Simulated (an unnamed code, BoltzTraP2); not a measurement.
**Strain and the band edges of LuAlP2 (invented, CuAu-ordered zincblende type)**

What does a small strain do to the gap and valleys of LuAlP2 (invented, CuAu-ordered zincblende type)? The cell was relaxed beforehand at this level; its volume lies 14.5 % under that of the starting entry.

Method: DFT PBEsol, scalar-relativistic, plane waves, PAW, in the unnamed code.

### 1. Set-up

The structure is tetragonal, space group P-4m2 (No. 115). Conventional cell: a = 4.022 Å, b = 4.022 Å, c = 5.988 Å, α = 90.00°, β = 90.00°, γ = 90.00°. Nearest to Al lie 4 P at 2.40 Å. Lu has 4 P at 2.62 Å nearest. P has 2 Al at 2.40 Å and 2 Lu at 2.62 Å nearest. Farther neighbours are not listed.

### 2. Tighter thresholds

The runs that follow take small differences, which need a base closer to rest than an ordinary relaxation gives.

input.yaml

```yaml
crystal:
  lattice:
    - [4.0221085405, 0.0, 0.0]
    - [0.0, 4.0221085405, 0.0]
    - [0.0, 0.0, 5.9884177618]
  atoms:
    - { symbol: Al, position: [0.0, 0.0, 0.0] }
    - { symbol: Lu, position: [0.5, 0.5, 0.5] }
    - { symbol: P, position: [0.0, 0.5, 0.2197314286] }
    - { symbol: P, position: [0.5, 0.0, 0.7802685714] }
kpoints:
  mp_grid: { grid: [8, 8, 6] }
hamiltonian:
  xc: pbesol
scf:
  occupations: { method: fixed }
output:
  forces: true
  stress: true
  eigenvalues: true
  write_density: true
  write_potential: true
  elf: true
  volumetric_format: npy
relax:
  adjacent_minimum: "off"
  f_tol: 0.001
  max_steps: 60
  cell: { stress_tol: 0.01 }
```

On the command line:

```bash
dft run input.yaml --threads 2 --pin off --max-ram 5120MiB --backend cpu --events-out ev --progress --plain --runs-dir out
```

Numbers of over 12 decimals in the logs are rounded to 6 here.

Output:

```text
Engine: dft, x86_64-unknown-linux-gnu
Pseudopotentials: kind: paw
Pseudopotential: Al, paw, valence charge 3, recommended cutoff 420 eV (normal), Al.paw
Pseudopotential: Lu, paw, valence charge 25, recommended cutoff 420 eV (normal), Lu.paw
Pseudopotential: P, paw, valence charge 5, recommended cutoff 420 eV (normal), P.paw
Functional definition: PBEsol
  exchange = pbesol_x
[...]
F+E_penalty+E_count = -16618.76292099 eV   max|allowed force component| = 2.525e-4 eV/Å   (the final SCF, on the basis selected at the relaxed cell)
  cell:  # Å, volume = 96.8768 Å³
    - [4.0221085405, 0.0, 0.0]
    - [0.0, 4.0221085405, 0.0]
    - [0.0, 0.0, 5.9884177618]
  atoms:
    - { symbol: Al, position: [0.0, 0.0, 0.0] }
    - { symbol: Lu, position: [0.5, 0.5, 0.5] }
    - { symbol: P, position: [0.0, 0.5, 0.219731] }
    - { symbol: P, position: [0.5, 0.0, 0.780269] }
[key lines of the parts left out:]
SCF converged after 7 iterations
Free energy (F): -16618.762921 eV
Fermi energy:    6.677896 eV
P = ⅓ Tr σ = -0.0002 GPa (-0.002 kbar)
```

Wall time 11 s (2 threads of Intel Xeon Platinum 8488C (Sapphire Rapids), shared host); peak memory 0.49 GiB.

Little changed from the start: no atom moved by 0.005 Å and no cell edge by 0.1 %.

Numbers from this step:

```
free energy                         : -16618.7629 eV
pressure                            : -2.26e-4 GPa
energy per atom                     : -4154.6907 eV
volume per atom                     : 24.22 Å³
VBM k                               : 0, 0, -0.5
CBM k                               : -0.5, -0.5, 0
gap on the ground-state mesh        : 0.8359 eV
direct gap on the ground-state mesh : 1.005 eV
```

### 3. Effective masses

The curvature is taken from levels at small steps around each extremum, in 13 directions and at two step lengths.

input.yaml, the sections that differ from step 2:

```yaml
scf:
  occupations: { method: gaussian, width: 0.01 }
  n_extra_bands: 10
output:
  eigenvalues: true
  eigenstates:
    kpoints:
      - [-0.5, -0.5, 0.0]
      - [-0.494878892, -0.5, 0.0]
      - [-0.5, -0.494878892, 0.0]
      - [-0.5, -0.5, 0.00762469]
      - [-0.49637883, -0.49637883, 0.0]
      - [-0.49637883, -0.50362117, 0.0]
      - [-0.49637883, -0.5, 0.00539147]
      - [-0.49637883, -0.5, -0.00539147]
      [... 204 more points cut here ...]
checkpoint:
  read: start.run
  write: ck
  compress: false
  write_wavefunctions: false
  write_every: 100000
# crystal, kpoints, hamiltonian: as in step 2
# relax: removed
```

Output:

```text
Warning: checkpoint.read: basis.xc_grid differs: saved 2, current 1 (points along each axis for each point of the dense box; where the key is left out runs that use forces, runs that use the stress, dielectric runs by a finite field, finite-displacement phonons, runs of phonons.displacement_patterns under a GGA or a meta-GGA, phonons by method: dfpt, dielectric runs by the response, runs on support functions, runs on [...]
[...]
--- Band table (eV; the first three rows and the last of 60) ---
  k-point 0: bands = [... 15 lower, 5.2560, 5.8124, 6.1117, 6.1117, 7.8149, 7.9569, 10.2399, 11.0428, ... 6 higher]
  k-point 1: bands = [... 15 lower, 5.1478, 5.5225, 6.2751, 6.2751, 7.9090, 8.2955, 10.4690, 11.0572, ... 6 higher]
  k-point 2: bands = [... 15 lower, 4.9921, 4.9921, 6.5504, 6.5504, 8.4121, 8.9115, 10.2139, 10.9430, ... 6 higher]
  k-point 59: bands = [... 15 lower, 4.8537, 4.9736, 5.0361, 5.0361, 8.7453, 8.7453, 9.6713, 11.2700, ... 6 higher]
[key lines of the parts left out:]
SCF converged after 2 iterations
Free energy (F): -16618.762957 eV
Fermi energy:    7.095865 eV
```

Run time: 17 s. Hardware: 2 threads; peak memory 0.59 GiB.

This step gave:

```yaml
free_energy: -16618.7630 eV
gap: 0.8359 eV
least_direct_gap_at_the_extrema: 1.005 eV
```

Principal masses from central differences at 0.008 and 0.03 1/Å; none where several bands meet, where no mass tensor could be fitted or where the gap at the point is too small for a parabola. Band extrema:

```
      band  point    k1    k2    k3  valleys in the zone  degeneracy  E - E_VBM (eV)  direct gap there (eV)  m1 (m_e)  m2 (m_e)  m3 (m_e)  DOS mass of one valley (m_e)  conductivity mass (m_e)  non-parabolicity (1/eV)
conduction      M  -0.5  -0.5     0                    1           1          0.8359                  1.005     0.227     0.727     0.727                         0.493                     0.42                        -
conduction      Γ     0     0     0                    1           1           1.137                  1.703         -         -         -                             -                        -                        -
   valence      Z     0     0  -0.5                    1           2               0                   2.25         -         -         -                             -                        -                        -
   valence      M  -0.5  -0.5     0                    1           1         -0.1691                  1.005     0.395      5.22      5.22                          2.21                     1.03                        -
```

The refined gap is 0.836 eV, within a few meV of the value on the ground-state mesh. Spin–orbit coupling is left out, and with these heavy atoms it can move the edges and change the masses.

### 4. Strained cell: uniform, +0.5 %

Uniform scaling of the cell gives the volume potentials and the stiffness against it.

The cell differs from the one that the last finished run ended in (a 4.022 → 4.042 Å, b 4.022 → 4.042 Å, c 5.988 → 6.018 Å).

input.yaml

```yaml
crystal:
  lattice:
    - [4.0422190832, 0.0, 0.0]
    - [0.0, 4.0422190832, 0.0]
    - [0.0, 0.0, 6.0183598506]
  atoms:
    - { symbol: Al, position: [0.0, 0.0, 0.0] }
    - { symbol: Lu, position: [0.5, 0.5, 0.5] }
    - { symbol: P, position: [0.0, 0.5, 0.2197314286] }
    - { symbol: P, position: [0.5, 0.0, 0.7802685714] }
kpoints:
  mp_grid: { grid: [6, 6, 4] }
hamiltonian:
  xc: pbesol
scf:
  occupations: { method: gaussian, width: 0.01 }
  n_extra_bands: 8
output:
  forces: true
  stress: true
  eigenvalues: true
  eigenstates: { kpoints: [[0.5, 0.5, 0.0], [0.0, 0.0, 0.0], [0.0, 0.0, 0.5]] }
  write_potential: true
  volumetric_format: npy
relax:
  adjacent_minimum: "off"
  f_tol: 0.002
  max_steps: 30
```

Output:

```text
[...]
k-point 29: bands = [... 15 lower, 4.7041, 4.8484, 4.8956, 4.8956, 8.5956, 8.5956, 9.5028, 11.0744, ... 4 higher]
--- Relaxed structure (3 steps of the walk, 3 accepted, 0 SCFs on fresh bases) ---
  F+E_penalty+E_count = -16618.75436438 eV   max|allowed force component| = 1.002e-5 eV/Å
  atoms:
    - { symbol: Al, position: [0, 0, 0] }
    - { symbol: Lu, position: [0.5, 0.5, 0.500000] }
    - { symbol: P, position: [0, 0.5, 0.220022] }
    - { symbol: P, position: [0.5, 0, 0.779978] }
[key lines of the parts left out:]
SCF converged after 5 iterations
Free energy (F): -16618.754364 eV
Fermi energy:    6.940398 eV
P = ⅓ Tr σ = -1.0307 GPa (-10.307 kbar)
```

Elapsed: 9.4 s, on 2 threads; peak memory 0.46 GiB; 18 s of CPU time.

Hardly anything moved in the relaxation; the energy changed by under 0.2 meV an atom.

From the run's Fermi level; bands 1 to 19 are filled. Levels at the listed points:

| k1 | k2 | k3 | band 17 (eV) | band 18 (eV) | band 19 (eV) | band 20 (eV) | band 21 (eV) | band 22 (eV) |
| --- | --- | --- | --- | --- | --- | --- | --- | --- |
| 0.5 | 0.5 | 0 | -2.056 | -2.056 | -0.6019 | 0.4269 | 1.419 | 1.419 |
| 0 | 0 | 0 | -1.272 | -0.9766 | -0.9766 | 0.7424 | 0.8308 | 3.083 |
| 0 | 0 | 0.5 | -2.138 | -0.427 | -0.427 | 1.845 | 2.453 | 2.666 |

The pressure is -1.03 GPa.

### 5. Strained cell: uniform, -0.5 %

The same strain reversed: the difference of the two runs gives the linear term.

The cell differs from the one that the last finished run ended in (a 4.042 → 4.002 Å, b 4.042 → 4.002 Å, c 6.018 → 5.958 Å).

Edit input.yaml of step 4 so:

```diff
@@ -2,5 +2,5 @@
   lattice:
-    - [4.0422190832, 0.0, 0.0]
-    - [0.0, 4.0422190832, 0.0]
-    - [0.0, 0.0, 6.0183598506]
+    - [4.0019979978, 0.0, 0.0]
+    - [0.0, 4.0019979978, 0.0]
+    - [0.0, 0.0, 5.958475673]
   atoms:
```

Output:

```text
[...]
Crystal: 4 atoms, lattice volume = 95.431 Å³
Basis set: ecut = 420 eV, 1843 PW (Γ), exchange–correlation on 54×54×80 points (8 copies of the dense FFT grid, shifted against one another)
Bands: 27, of which v1, the nominal top of the filled ones, is band 19 counted from 1 (18 counted from 0)
Symmetry: 8 space group operations
[...]
k-point 29: bands = [... 15 lower, 5.0082, 5.1027, 5.1813, 5.1813, 8.8981, 8.8981, 9.8435, 11.4699, ... 4 higher]
--- Relaxed structure (3 steps of the walk, 3 accepted, 0 SCFs on fresh bases) ---
  F+E_penalty+E_count = -16618.75411776 eV   max|allowed force component| = 3.543e-5 eV/Å
  atoms:
    - { symbol: Al, position: [0, 0.0, 0.0] }
    - { symbol: Lu, position: [0.5, 0.5, 0.500000] }
    - { symbol: P, position: [0, 0.5, 0.219420] }
    - { symbol: P, position: [0.5, 0.0, 0.780580] }
[key lines of the parts left out:]
SCF converged after 6 iterations
Free energy (F): -16618.754118 eV
Fermi energy:    7.255849 eV
P = ⅓ Tr σ = 1.1098 GPa (11.098 kbar)
```

Run time: 11 s. Hardware: 2 threads; peak memory 0.46 GiB; 20 s of CPU time.

No atom moved by 0.005 Å in the relaxation.

From the run's Fermi level; bands 1 to 19 are filled. Levels at the listed points:

```csv
k1,k2,k3,band 17 (eV),band 18 (eV),band 19 (eV),band 20 (eV),band 21 (eV),band 22 (eV)
0.5,0.5,0,-2.102,-2.102,-0.5707,0.4073,1.422,1.422
0,0,0,-1.295,-0.991,-0.991,0.6937,0.8894,3.206
0,0,0.5,-2.194,-0.4074,-0.4074,1.817,2.453,2.715
```

The pressure is 1.11 GPa.

### 6. Strained cell: along x, +0.5 %

A stretch along x gives the potentials and stresses for that axis.

The cell differs from the one that the last finished run ended in (a 4.002 → 4.042 Å, b 4.002 → 4.022 Å, c 5.958 → 5.988 Å).

Edit input.yaml of step 5 so:

```diff
@@ -2,5 +2,5 @@
   lattice:
-    - [4.0019979978, 0.0, 0.0]
-    - [0.0, 4.0019979978, 0.0]
-    - [0.0, 0.0, 5.958475673]
+    - [4.0422190832, 0.0, 0.0]
+    - [0.0, 4.0221085405, 0.0]
+    - [0.0, 0.0, 5.9884177618]
   atoms:
```

Output:

```text
[...]
Crystal: 4 atoms, lattice volume = 97.361 Å³
Basis set: ecut = 420 eV, 1901 PW (Γ), exchange–correlation on 60×54×90 points (8 copies of the dense FFT grid, shifted against one another)
Bands: 27, of which v1, the nominal top of the filled ones, is band 19 counted from 1 (18 counted from 0)
Symmetry: 4 space group operations
[...]
--- Relaxed structure (4 steps of the walk, 4 accepted, 0 SCFs on fresh bases) ---
  F+E_penalty+E_count = -16618.75832830 eV   max|allowed force component| = 7.706e-5 eV/Å
  atoms:
    - { symbol: Al, position: [0.0, 0, -0.000256404] }
    - { symbol: Lu, position: [0.5, 0.500000, 0.499550] }
    - { symbol: P, position: [0.0, 0.500000, 0.220149] }
    - { symbol: P, position: [0.5, 0, 0.780558] }
[key lines of the parts left out:]
SCF converged after 5 iterations
Free energy (F): -16618.758328 eV
Fermi energy:    7.054531 eV
P = ⅓ Tr σ = -0.3326 GPa (-3.326 kbar)
```

Run time: 18 s. Hardware: 2 threads; peak memory 0.49 GiB.

No atom moved by 0.005 Å in the relaxation.

From the run's Fermi level; bands 1 to 19 are filled. Levels at the listed points:

```
 k1   k2   k3  band 17 (eV)  band 18 (eV)  band 19 (eV)  band 20 (eV)  band 21 (eV)  band 22 (eV)
0.5  0.5    0        -2.077        -2.077        -0.599        0.4192         1.404         1.413
  0    0    0        -1.285        -1.014       -0.9764        0.7081        0.8421         3.109
  0    0  0.5        -2.152       -0.4533       -0.4192         1.826         2.461         2.671
```

### 7. Strained cell: along x, -0.5 %

The opposite sign, so that central differences cancel the even orders.

The cell differs from the one that the last finished run ended in (a 4.042 → 4.002 Å).

Edit input.yaml of step 6 so:

```diff
@@ -2,3 +2,3 @@
   lattice:
-    - [4.0422190832, 0.0, 0.0]
+    - [4.0019979978, 0.0, 0.0]
     - [0.0, 4.0221085405, 0.0]
```

Output:

```text
[...]
Crystal: 4 atoms, lattice volume = 96.392 Å³
Basis set: ecut = 420 eV, 1857 PW (Γ), exchange–correlation on 54×54×90 points (8 copies of the dense FFT grid, shifted against one another)
Bands: 27, of which v1, the nominal top of the filled ones, is band 19 counted from 1 (18 counted from 0)
Symmetry: 4 space group operations
[...]
k-point 47: bands = [... 15 lower, 4.9032, 5.0196, 5.0790, 5.0879, 8.7832, 8.7958, 9.7124, 11.3437, ... 4 higher]
--- Relaxed structure (5 steps of the walk, 5 accepted, 0 SCFs on fresh bases) ---
  F+E_penalty+E_count = -16618.75821048 eV   max|allowed force component| = 4.518e-4 eV/Å
  atoms:
    - { symbol: Al, position: [0.0, 0, 0.00027441] }
    - { symbol: Lu, position: [0.5, 0.500000, 0.500452] }
    - { symbol: P, position: [0.0, 0.500000, 0.219279] }
    - { symbol: P, position: [0.5, 0, 0.779995] }
[key lines of the parts left out:]
SCF converged after 4 iterations
Free energy (F): -16618.758210 eV
Fermi energy:    7.156881 eV
P = ⅓ Tr σ = 0.3504 GPa (3.504 kbar)
```

It took 21 s on 2 threads; peak memory 0.48 GiB; 41 s of CPU time.

No atom moved by 0.005 Å in the relaxation.

From the run's Fermi level; bands 1 to 19 are filled. Levels at the listed points:

```csv
k1,k2,k3,band 17 (eV),band 18 (eV),band 19 (eV),band 20 (eV),band 21 (eV),band 22 (eV)
0.5,0.5,0,-2.098,-2.098,-0.5921,0.398,1.41,1.419
0,0,0,-1.299,-1.009,-0.9701,0.7056,0.8663,3.161
0,0,0.5,-2.149,-0.4334,-0.398,1.818,2.429,2.686
```

### 8. Strained cell: along z, +0.5 %

A stretch along z gives the potentials and stresses for that axis.

The cell differs from the one that the last finished run ended in (a 4.002 → 4.022 Å, c 5.988 → 6.018 Å).

Edit input.yaml of step 7 so:

```diff
@@ -2,5 +2,5 @@
   lattice:
-    - [4.0019979978, 0.0, 0.0]
+    - [4.0221085405, 0.0, 0.0]
     - [0.0, 4.0221085405, 0.0]
-    - [0.0, 0.0, 5.9884177618]
+    - [0.0, 0.0, 6.0183598506]
   atoms:
```

Output:

```text
[...]
Crystal: 4 atoms, lattice volume = 97.361 Å³
Basis set: ecut = 420 eV, 1909 PW (Γ), exchange–correlation on 54×54×90 points (8 copies of the dense FFT grid, shifted against one another)
Bands: 27, of which v1, the nominal top of the filled ones, is band 19 counted from 1 (18 counted from 0)
Symmetry: 8 space group operations
[...]
k-point 29: bands = [... 15 lower, 4.8001, 4.9371, 4.9867, 4.9867, 8.6822, 8.6822, 9.5829, 11.2227, ... 4 higher]
--- Relaxed structure (3 steps of the walk, 3 accepted, 0 SCFs on fresh bases) ---
  F+E_penalty+E_count = -16618.75818264 eV   max|allowed force component| = 1.054e-6 eV/Å
  atoms:
    - { symbol: Al, position: [0, 0, 0] }
    - { symbol: Lu, position: [0.500000, 0.500000, 0.5] }
    - { symbol: P, position: [0, 0.500000, 0.219858] }
    - { symbol: P, position: [0.500000, 0, 0.780142] }
[key lines of the parts left out:]
SCF converged after 4 iterations
Free energy (F): -16618.758183 eV
Fermi energy:    7.041435 eV
P = ⅓ Tr σ = -0.3776 GPa (-3.776 kbar)
```

Run time: 9.5 s. Hardware: 2 threads; peak memory 0.46 GiB; 18 s of CPU time.

[end of part 1 of 2]

[Launcher and loader lines and one remark on files are left out of these logs.]

[Logs are printed without paths, hosts, clocks, repeated set-up lines and the standing remarks that a program may print on its own settings, such as how far it seeks lower states.]

[Hosts, paths, dates, database ids (printed as entryN), source tags and the programs' standing remarks are cut or masked in the printed files.]
